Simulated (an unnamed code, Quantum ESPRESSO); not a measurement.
# Zr2COF MXene, 1 layer: capacitance across a vacuum gap, part 3 of 5

How does the Fermi level of Zr2COF MXene, 1 layer move as charge is added against a counter-electrode?

Quantum ESPRESSO 7.5; plane-wave DFT, LDA, GBRV ultrasoft pseudopotentials; geometry by the unnamed code with PAW datasets.

So far. Step 3 (Ground state: charge -0.0281 e): Inside the slab this potential holds the local part of the pseudopotentials, which can be repulsive at the nuclei; only its value in the vacuum has a meaning of its own. Step 3 (Ground state: charge -0.0281 e): Gauss's law asks for a slope of 180.95 q/A = -0.542 eV/Å in the gap; the run gives -0.541.

## (4) Self-consistent run: charge -0.0141 e

The charge is stepped; where the run before has converged, its density is the start.

q1.in reads:

```
&control
  prefix = 'q1'
  outdir = './out'
  pseudo_dir = './pseudo'
  calculation = 'scf'
  tprnfor = .true.
/
&system
  ibrav = 0
  nat = 5
  ntyp = 4
  ecutwfc = 40
  ecutrho = 200
  occupations = 'smearing'
  smearing = 'fd'
  degauss = 0.004
  assume_isolated = 'esm'
  esm_bc = 'bc3'
  tot_charge = -0.0141
/
&electrons
  conv_thr = 1e-08
  mixing_beta = 0.4
  electron_maxstep = 120
  mixing_mode = 'local-TF'
  startingpot = 'file'
/
ATOMIC_SPECIES
  F   18.9984  f_lda_v1.4.uspp.F.UPF
  Zr  91.2240  zr_lda_v1.uspp.F.UPF
  C   12.0110  c_lda_v1.2.uspp.F.UPF
  O   15.9990  o_lda_v1.2.uspp.F.UPF
CELL_PARAMETERS angstrom
  3.29175709555621 0.00000000000000 0.00000000000000
  -1.64587854777810 2.85074526783935 0.00000000000000
  0.00000000000000 0.00000000000000 20.77181459960000
ATOMIC_POSITIONS crystal
  F   0.333333333333 0.666666666667 0.025457312639
  Zr  0.666666666667 0.333333333333 0.089070587884
  C   0.000000000000 0.000000000000 0.148355958349
  Zr  0.333333333333 0.666666666667 0.217300352303
  O   0.666666666667 0.333333333333 0.263395641022
K_POINTS automatic
  24 24 1 0 0 0
```

Command:

```bash
$ cp -r out/q0.save out/q1.save
$ OMP_NUM_THREADS=1 mpirun -n 4 pw.x -nk 4 -in q1.in > q1.out
```

The log of the run:

```text
[banner, memory and clock lines left out]
Program PWSCF v.7.5 starts
[...]
Message from routine setup:
[...]
number of electrons       =        41.01
     number of Kohn-Sham states=           25
     kinetic-energy cutoff     =      40.0000  Ry
     charge density cutoff     =     200.0000  Ry
[...]
number of k points=    61  Fermi-Dirac smearing, width (Ry)=  0.0040
[...]
Dense  grid:    62547 G-vectors     FFT dimensions: (  30,  30, 180)
[...]
The initial density is read from file :
[...]
negative rho (up, down):  1.230E-01 0.000E+00
     Starting wfcs are   38 randomized atomic wfcs
[...]
negative rho (up, down):  1.230E-01 0.000E+00
[...]
estimated scf accuracy    <       0.02165029 Ry
[...]
negative rho (up, down):  1.232E-01 0.000E+00
[...]
estimated scf accuracy    <       0.01323930 Ry
[...]
negative rho (up, down):  1.230E-01 0.000E+00
[...]
estimated scf accuracy    <       0.00080402 Ry
[...]
negative rho (up, down):  1.229E-01 0.000E+00
[...]
estimated scf accuracy    <       0.00190346 Ry
[...]
negative rho (up, down):  1.229E-01 0.000E+00
[...]
estimated scf accuracy    <       0.00026967 Ry
[...]
negative rho (up, down):  1.229E-01 0.000E+00
[...]
estimated scf accuracy    <       0.00028334 Ry
[...]
negative rho (up, down):  1.229E-01 0.000E+00
[...]
estimated scf accuracy    <       0.00017015 Ry
[...]
negative rho (up, down):  1.228E-01 0.000E+00
[...]
estimated scf accuracy    <       0.00014114 Ry
[...]
negative rho (up, down):  1.228E-01 0.000E+00
[...]
estimated scf accuracy    <       0.00001381 Ry
[...]
negative rho (up, down):  1.228E-01 0.000E+00
[...]
estimated scf accuracy    <       0.00002751 Ry
[...]
negative rho (up, down):  1.228E-01 0.000E+00
[...]
estimated scf accuracy    <       0.00003100 Ry
[...]
negative rho (up, down):  1.229E-01 0.000E+00
[...]
estimated scf accuracy    <       0.00000977 Ry
[...]
negative rho (up, down):  1.229E-01 0.000E+00
[...]
estimated scf accuracy    <       0.00003810 Ry
[...]
negative rho (up, down):  1.229E-01 0.000E+00
[...]
estimated scf accuracy    <       0.00002911 Ry
[...]
negative rho (up, down):  1.229E-01 0.000E+00
[...]
estimated scf accuracy    <       0.00002019 Ry
[...]
negative rho (up, down):  1.230E-01 0.000E+00
[...]
estimated scf accuracy    <       0.00000862 Ry
[...]
negative rho (up, down):  1.229E-01 0.000E+00
[...]
estimated scf accuracy    <       0.00000066 Ry
[...]
negative rho (up, down):  1.229E-01 0.000E+00
[...]
estimated scf accuracy    <       0.00000047 Ry
[...]
negative rho (up, down):  1.230E-01 0.000E+00
[...]
estimated scf accuracy    <       0.00000038 Ry
[...]
negative rho (up, down):  1.230E-01 0.000E+00
[...]
estimated scf accuracy    <       0.00000025 Ry
[...]
negative rho (up, down):  1.230E-01 0.000E+00
[...]
estimated scf accuracy    <       0.00000006 Ry
[...]
negative rho (up, down):  1.230E-01 0.000E+00
[...]
estimated scf accuracy    <       0.00000004 Ry
[...]
negative rho (up, down):  1.230E-01 0.000E+00
[...]
estimated scf accuracy    <       0.00000004 Ry
[...]
negative rho (up, down):  1.230E-01 0.000E+00
[...]
estimated scf accuracy    <       0.00000003 Ry
[...]
negative rho (up, down):  1.230E-01 0.000E+00
[...]
estimated scf accuracy    <       0.00000002 Ry
[...]
negative rho (up, down):  1.230E-01 0.000E+00
[...]
estimated scf accuracy    <       0.00000001 Ry
[...]
negative rho (up, down):  1.230E-01 0.000E+00
[...]
the Fermi energy is    -4.3830 ev
!    total energy              =    -291.48330578 Ry
     estimated scf accuracy    <          8.5E-09 Ry
     smearing contrib. (-TS)   =      -0.00120390 Ry
     internal energy E=F+TS    =    -291.48210188 Ry
[...]
one-electron contribution =  -15071.95554540 Ry
     hartree contribution      =    7531.86497591 Ry
     xc contribution           =     -55.41877593 Ry
     ewald contribution        =    7304.02724354 Ry
     convergence has been achieved in  27 iterations
     negative rho (up, down):  1.230E-01 0.000E+00
[...]
Total force =     0.032186     Total SCF correction =     0.000415
[...]
```

Read from the output:

- Fermi energy: -4.383 eV
- vacuum line at the lower end of the cell, over the Fermi level: 4.066 eV
- slope of the potential above: -0.2713 eV/Å
- vacuum line at the upper end of the cell, over the Fermi level: 4.383 eV

The electrode's potential over the Fermi level goes from 3.202 to 4.383 eV, the far face's from 4.072 to 4.066 eV.

## (5) Self-consistent run

q2.in, as its differences from the input of step 4:

```diff
@@ -1,3 +1,3 @@
 &control
-  prefix = 'q1'
+  prefix = 'q2'
   outdir = './out'
@@ -18,3 +18,3 @@
   esm_bc = 'bc3'
-  tot_charge = -0.0141
+  tot_charge = 0.0
 /
```

Command:

```bash
$ cp -r out/q1.save out/q2.save
$ OMP_NUM_THREADS=1 mpirun -n 4 pw.x -nk 4 -in q2.in > q2.out
```

The log of the run:

```text
[banner, memory and clock lines left out]
Program PWSCF v.7.5 starts
[...]
Message from routine setup:
[...]
number of electrons       =        41.00
     number of Kohn-Sham states=           25
     kinetic-energy cutoff     =      40.0000  Ry
     charge density cutoff     =     200.0000  Ry
[...]
number of k points=    61  Fermi-Dirac smearing, width (Ry)=  0.0040
[...]
Dense  grid:    62547 G-vectors     FFT dimensions: (  30,  30, 180)
[...]
The initial density is read from file :
[...]
negative rho (up, down):  1.230E-01 0.000E+00
     Starting wfcs are   38 randomized atomic wfcs
[...]
negative rho (up, down):  1.230E-01 0.000E+00
[...]
estimated scf accuracy    <       0.02174755 Ry
[...]
negative rho (up, down):  1.233E-01 0.000E+00
[...]
estimated scf accuracy    <       0.01327889 Ry
[...]
negative rho (up, down):  1.231E-01 0.000E+00
[...]
estimated scf accuracy    <       0.00084450 Ry
[...]
negative rho (up, down):  1.229E-01 0.000E+00
[...]
estimated scf accuracy    <       0.00199545 Ry
[...]
negative rho (up, down):  1.229E-01 0.000E+00
[...]
estimated scf accuracy    <       0.00021169 Ry
[...]
negative rho (up, down):  1.229E-01 0.000E+00
[...]
estimated scf accuracy    <       0.00055935 Ry
[...]
negative rho (up, down):  1.229E-01 0.000E+00
[...]
estimated scf accuracy    <       0.00030363 Ry
[...]
negative rho (up, down):  1.229E-01 0.000E+00
[...]
estimated scf accuracy    <       0.00021641 Ry
[...]
negative rho (up, down):  1.229E-01 0.000E+00
[...]
estimated scf accuracy    <       0.00001803 Ry
[...]
negative rho (up, down):  1.229E-01 0.000E+00
[...]
estimated scf accuracy    <       0.00004527 Ry
[...]
negative rho (up, down):  1.228E-01 0.000E+00
[...]
estimated scf accuracy    <       0.00008444 Ry
[...]
negative rho (up, down):  1.229E-01 0.000E+00
[...]
estimated scf accuracy    <       0.00002678 Ry
[...]
negative rho (up, down):  1.229E-01 0.000E+00
[...]
estimated scf accuracy    <       0.00002180 Ry
[...]
negative rho (up, down):  1.230E-01 0.000E+00
[...]
estimated scf accuracy    <       0.00001534 Ry
[...]
negative rho (up, down):  1.230E-01 0.000E+00
[...]
estimated scf accuracy    <       0.00003728 Ry
[...]
negative rho (up, down):  1.230E-01 0.000E+00
[...]
estimated scf accuracy    <       0.00001939 Ry
[...]
negative rho (up, down):  1.230E-01 0.000E+00
[...]
estimated scf accuracy    <       0.00002869 Ry
[...]
negative rho (up, down):  1.230E-01 0.000E+00
[...]
estimated scf accuracy    <       0.00002141 Ry
[...]
negative rho (up, down):  1.230E-01 0.000E+00
[...]
estimated scf accuracy    <       0.00000020 Ry
[...]
negative rho (up, down):  1.230E-01 0.000E+00
[...]
estimated scf accuracy    <       0.00000036 Ry
[...]
negative rho (up, down):  1.230E-01 0.000E+00
[...]
estimated scf accuracy    <       0.00000008 Ry
[...]
negative rho (up, down):  1.230E-01 0.000E+00
[...]
estimated scf accuracy    <       0.00000280 Ry
[...]
negative rho (up, down):  1.230E-01 0.000E+00
[...]
estimated scf accuracy    <       0.00000014 Ry
[...]
negative rho (up, down):  1.230E-01 0.000E+00
[...]
estimated scf accuracy    <       0.00000013 Ry
[...]
negative rho (up, down):  1.230E-01 0.000E+00
[...]
estimated scf accuracy    <       0.00000009 Ry
[...]
negative rho (up, down):  1.231E-01 0.000E+00
[...]
estimated scf accuracy    <       0.00000003 Ry
[...]
negative rho (up, down):  1.231E-01 0.000E+00
[...]
the Fermi energy is    -5.5817 ev
!    total energy              =    -291.47813389 Ry
     estimated scf accuracy    <          2.4E-09 Ry
     smearing contrib. (-TS)   =      -0.00121182 Ry
     internal energy E=F+TS    =    -291.47692207 Ry
[...]
one-electron contribution =  -15068.38308268 Ry
     hartree contribution      =    7528.28793366 Ry
     xc contribution           =     -55.40901659 Ry
     ewald contribution        =    7304.02724354 Ry
     convergence has been achieved in  27 iterations
     negative rho (up, down):  1.231E-01 0.000E+00
[...]
Total force =     0.035065     Total SCF correction =     0.000169
[...]
```

Numbers from this step:

| Quantity | Value |
| --- | --- |
| Fermi energy | -5.582 eV |
| vacuum line at the lower end of the cell, over the Fermi level | 4.063 eV |
| slope of the potential above | 9.86e-5 eV/Å |
| vacuum line at the upper end of the cell, over the Fermi level | 5.582 eV |

The run needed 27 iterations to bring the estimated error under 1e-08 Ry.

The electrode's potential over the Fermi level goes from 4.383 to 5.582 eV, the far face's from 4.066 to 4.063 eV.

## (6) Ground state: charge 0.0141 e

q3.in, as its differences from the input of step 5:

```diff
@@ -1,3 +1,3 @@
 &control
-  prefix = 'q2'
+  prefix = 'q3'
   outdir = './out'
@@ -18,3 +18,3 @@
   esm_bc = 'bc3'
-  tot_charge = 0.0
+  tot_charge = 0.0141
 /
```

Command:

```bash
$ cp -r out/q2.save out/q3.save
$ OMP_NUM_THREADS=1 mpirun -n 4 pw.x -nk 4 -in q3.in > q3.out
```

The log of the run:

```text
[banner, memory and clock lines left out]
Program PWSCF v.7.5 starts
[...]
Message from routine setup:
[...]
number of electrons       =        40.99
     number of Kohn-Sham states=           25
     kinetic-energy cutoff     =      40.0000  Ry
     charge density cutoff     =     200.0000  Ry
[...]
number of k points=    61  Fermi-Dirac smearing, width (Ry)=  0.0040
[...]
Dense  grid:    62547 G-vectors     FFT dimensions: (  30,  30, 180)
[...]
The initial density is read from file :
[...]
negative rho (up, down):  1.230E-01 0.000E+00
     Starting wfcs are   38 randomized atomic wfcs
[...]
negative rho (up, down):  1.230E-01 0.000E+00
[...]
estimated scf accuracy    <       0.02160964 Ry
[...]
negative rho (up, down):  1.232E-01 0.000E+00
[...]
estimated scf accuracy    <       0.01316847 Ry
[...]
negative rho (up, down):  1.231E-01 0.000E+00
[...]
estimated scf accuracy    <       0.00085285 Ry
[...]
negative rho (up, down):  1.230E-01 0.000E+00
[...]
estimated scf accuracy    <       0.00198031 Ry
[...]
negative rho (up, down):  1.229E-01 0.000E+00
[...]
estimated scf accuracy    <       0.00017295 Ry
[...]
negative rho (up, down):  1.229E-01 0.000E+00
[...]
estimated scf accuracy    <       0.00085310 Ry
[...]
negative rho (up, down):  1.229E-01 0.000E+00
[...]
estimated scf accuracy    <       0.00041494 Ry
[...]
negative rho (up, down):  1.229E-01 0.000E+00
[...]
estimated scf accuracy    <       0.00024291 Ry
[...]
negative rho (up, down):  1.229E-01 0.000E+00
[...]
estimated scf accuracy    <       0.00004745 Ry
[...]
negative rho (up, down):  1.229E-01 0.000E+00
[...]
estimated scf accuracy    <       0.00003633 Ry
[...]
negative rho (up, down):  1.229E-01 0.000E+00
[...]
estimated scf accuracy    <       0.00004006 Ry
[...]
negative rho (up, down):  1.229E-01 0.000E+00
[...]
estimated scf accuracy    <       0.00003154 Ry
[...]
negative rho (up, down):  1.229E-01 0.000E+00
[...]
estimated scf accuracy    <       0.00002333 Ry
[...]
negative rho (up, down):  1.229E-01 0.000E+00
[...]
estimated scf accuracy    <       0.00001314 Ry
[...]
negative rho (up, down):  1.229E-01 0.000E+00
[...]
estimated scf accuracy    <       0.00012936 Ry
[...]
negative rho (up, down):  1.229E-01 0.000E+00
[...]
estimated scf accuracy    <       0.00005686 Ry
[...]
negative rho (up, down):  1.229E-01 0.000E+00
[...]
estimated scf accuracy    <       0.00004951 Ry
[...]
negative rho (up, down):  1.230E-01 0.000E+00
[...]
estimated scf accuracy    <       0.00003118 Ry
[...]
negative rho (up, down):  1.230E-01 0.000E+00
[...]
estimated scf accuracy    <       0.00001638 Ry
[...]
negative rho (up, down):  1.230E-01 0.000E+00
[...]
estimated scf accuracy    <       0.00000121 Ry
[...]
negative rho (up, down):  1.230E-01 0.000E+00
[...]
estimated scf accuracy    <       0.00000030 Ry
[...]
negative rho (up, down):  1.230E-01 0.000E+00
[...]
estimated scf accuracy    <       0.00000173 Ry
[...]
negative rho (up, down):  1.231E-01 0.000E+00
[...]
estimated scf accuracy    <       0.00000211 Ry
[...]
negative rho (up, down):  1.231E-01 0.000E+00
[...]
estimated scf accuracy    <       0.00000158 Ry
[...]
negative rho (up, down):  1.231E-01 0.000E+00
[...]
estimated scf accuracy    <       0.00000079 Ry
[...]
negative rho (up, down):  1.231E-01 0.000E+00
[...]
estimated scf accuracy    <       0.00000019 Ry
[...]
negative rho (up, down):  1.231E-01 0.000E+00
[...]
estimated scf accuracy    <       0.00000017 Ry
[...]
negative rho (up, down):  1.231E-01 0.000E+00
[...]
estimated scf accuracy    <       0.00000199 Ry
[...]
negative rho (up, down):  1.231E-01 0.000E+00
[...]
estimated scf accuracy    <       0.00000190 Ry
[...]
negative rho (up, down):  1.231E-01 0.000E+00
[...]
estimated scf accuracy    <       0.00000160 Ry
[...]
negative rho (up, down):  1.231E-01 0.000E+00
[...]
estimated scf accuracy    <       0.00000031 Ry
[...]
negative rho (up, down):  1.231E-01 0.000E+00
[...]
estimated scf accuracy    <       0.00000021 Ry
[...]
negative rho (up, down):  1.231E-01 0.000E+00
[...]
estimated scf accuracy    <       0.00000024 Ry
[...]
negative rho (up, down):  1.231E-01 0.000E+00
[...]
estimated scf accuracy    <       0.00000007 Ry
[...]
negative rho (up, down):  1.231E-01 0.000E+00
[...]
estimated scf accuracy    <       0.00000002 Ry
[...]
negative rho (up, down):  1.231E-01 0.000E+00
[...]
the Fermi energy is    -6.7859 ev
!    total energy              =    -291.47172052 Ry
     estimated scf accuracy    <          9.9E-09 Ry
     smearing contrib. (-TS)   =      -0.00121983 Ry
     internal energy E=F+TS    =    -291.47050069 Ry
[...]
one-electron contribution =  -15064.78799839 Ry
     hartree contribution      =    7524.68927715 Ry
     xc contribution           =     -55.39902299 Ry
     ewald contribution        =    7304.02724354 Ry
     convergence has been achieved in  36 iterations
     negative rho (up, down):  1.231E-01 0.000E+00
[...]
Total force =     0.039155     Total SCF correction =     0.000279
[...]
```

Numbers from this step:

```
Fermi energy                                                   : -6.786 eV
vacuum line at the lower end of the cell, over the Fermi level : 4.058 eV
slope of the potential above                                   : 0.2715 eV/Å
vacuum line at the upper end of the cell, over the Fermi level : 6.786 eV
```

The electrode's potential over the Fermi level goes from 5.582 to 6.786 eV, the far face's from 4.063 to 4.058 eV.

## (7) SCF with pw.x: charge 0.0281 e

q4.in, as its differences from the input of step 6:

```diff
@@ -1,3 +1,3 @@
 &control
-  prefix = 'q3'
+  prefix = 'q4'
   outdir = './out'
@@ -18,3 +18,3 @@
   esm_bc = 'bc3'
-  tot_charge = 0.0141
+  tot_charge = 0.0281
 /
```

Command:

```bash
$ cp -r out/q3.save out/q4.save
$ OMP_NUM_THREADS=1 mpirun -n 4 pw.x -nk 4 -in q4.in > q4.out
```

The log of the run:

```text
[banner, memory and clock lines left out]
Program PWSCF v.7.5 starts
[...]
Message from routine setup:
[...]
number of electrons       =        40.97
     number of Kohn-Sham states=           25
     kinetic-energy cutoff     =      40.0000  Ry
     charge density cutoff     =     200.0000  Ry
[...]
number of k points=    61  Fermi-Dirac smearing, width (Ry)=  0.0040
[...]
Dense  grid:    62547 G-vectors     FFT dimensions: (  30,  30, 180)
[...]
The initial density is read from file :
[...]
negative rho (up, down):  1.230E-01 0.000E+00
     Starting wfcs are   38 randomized atomic wfcs
[...]
negative rho (up, down):  1.230E-01 0.000E+00
[...]
estimated scf accuracy    <       0.02133580 Ry
[...]
negative rho (up, down):  1.232E-01 0.000E+00
[...]
estimated scf accuracy    <       0.01296792 Ry
[...]
negative rho (up, down):  1.231E-01 0.000E+00
[...]
estimated scf accuracy    <       0.00086716 Ry
[...]
negative rho (up, down):  1.230E-01 0.000E+00
[...]
estimated scf accuracy    <       0.00189648 Ry
[...]
negative rho (up, down):  1.229E-01 0.000E+00
[...]
estimated scf accuracy    <       0.00016199 Ry
[...]
negative rho (up, down):  1.229E-01 0.000E+00
[...]
estimated scf accuracy    <       0.00121975 Ry
[...]
negative rho (up, down):  1.229E-01 0.000E+00
[...]
estimated scf accuracy    <       0.00051164 Ry
[...]
negative rho (up, down):  1.229E-01 0.000E+00
[...]
estimated scf accuracy    <       0.00021246 Ry
[...]
negative rho (up, down):  1.229E-01 0.000E+00
[...]
estimated scf accuracy    <       0.00004972 Ry
[...]
negative rho (up, down):  1.229E-01 0.000E+00
[...]
estimated scf accuracy    <       0.00002861 Ry
[...]
negative rho (up, down):  1.229E-01 0.000E+00
[...]
estimated scf accuracy    <       0.00002058 Ry
[...]
negative rho (up, down):  1.229E-01 0.000E+00
[...]
estimated scf accuracy    <       0.00002221 Ry
[...]
negative rho (up, down):  1.229E-01 0.000E+00
[...]
estimated scf accuracy    <       0.00000460 Ry
[...]
negative rho (up, down):  1.229E-01 0.000E+00
[...]
estimated scf accuracy    <       0.00001437 Ry
[...]
negative rho (up, down):  1.230E-01 0.000E+00
[...]
estimated scf accuracy    <       0.00000230 Ry
[...]
negative rho (up, down):  1.230E-01 0.000E+00
[...]
estimated scf accuracy    <       0.00001512 Ry
[...]
negative rho (up, down):  1.230E-01 0.000E+00
[...]
estimated scf accuracy    <       0.00001328 Ry
[...]
negative rho (up, down):  1.231E-01 0.000E+00
[...]
estimated scf accuracy    <       0.00000707 Ry
[...]
negative rho (up, down):  1.231E-01 0.000E+00
[...]
estimated scf accuracy    <       0.00000014 Ry
[...]
negative rho (up, down):  1.231E-01 0.000E+00
[...]
estimated scf accuracy    <       0.00000027 Ry
[...]
negative rho (up, down):  1.231E-01 0.000E+00
[...]
estimated scf accuracy    <       0.00000005 Ry
[...]
negative rho (up, down):  1.231E-01 0.000E+00
[...]
estimated scf accuracy    <       0.00000003 Ry
[...]
negative rho (up, down):  1.231E-01 0.000E+00
[...]
estimated scf accuracy    <       0.00000006 Ry
[...]
negative rho (up, down):  1.231E-01 0.000E+00
[...]
estimated scf accuracy    <       0.00000001 Ry
[...]
negative rho (up, down):  1.231E-01 0.000E+00
[...]
the Fermi energy is    -7.9865 ev
!    total energy              =    -291.46411761 Ry
     estimated scf accuracy    <          3.0E-09 Ry
     smearing contrib. (-TS)   =      -0.00122828 Ry
     internal energy E=F+TS    =    -291.46288932 Ry
[...]
one-electron contribution =  -15061.20981502 Ry
     hartree contribution      =    7521.10862762 Ry
     xc contribution           =     -55.38894545 Ry
     ewald contribution        =    7304.02724354 Ry
     convergence has been achieved in  25 iterations
     negative rho (up, down):  1.231E-01 0.000E+00
[...]
Total force =     0.044112     Total SCF correction =     0.000217
[...]
```

Read from the output:

| Item | Value |
| --- | --- |
| Fermi energy | -7.987 eV |
| vacuum line at the lower end of the cell, over the Fermi level | 4.057 eV |
| slope of the potential above | 0.5411 eV/Å |
| vacuum line at the upper end of the cell, over the Fermi level | 7.986 eV |

The electrode's potential over the Fermi level goes from 6.786 to 7.986 eV, the far face's from 4.058 to 4.057 eV.

[end of part 3 of 5]

[Logs are printed without paths, hosts, clocks, repeated set-up lines and the standing remarks that a program may print on its own settings, such as how far it seeks lower states.]

[Hosts, paths, dates, database ids (printed as entryN), source tags and the programs' standing remarks are cut or masked in the printed files.]

[Maps of the electrostatic potential energy from the unnamed code leave out the sawtooth potential of an applied field or a dipole correction, so their vacuum need not be flat; planar profiles and work functions include it.]
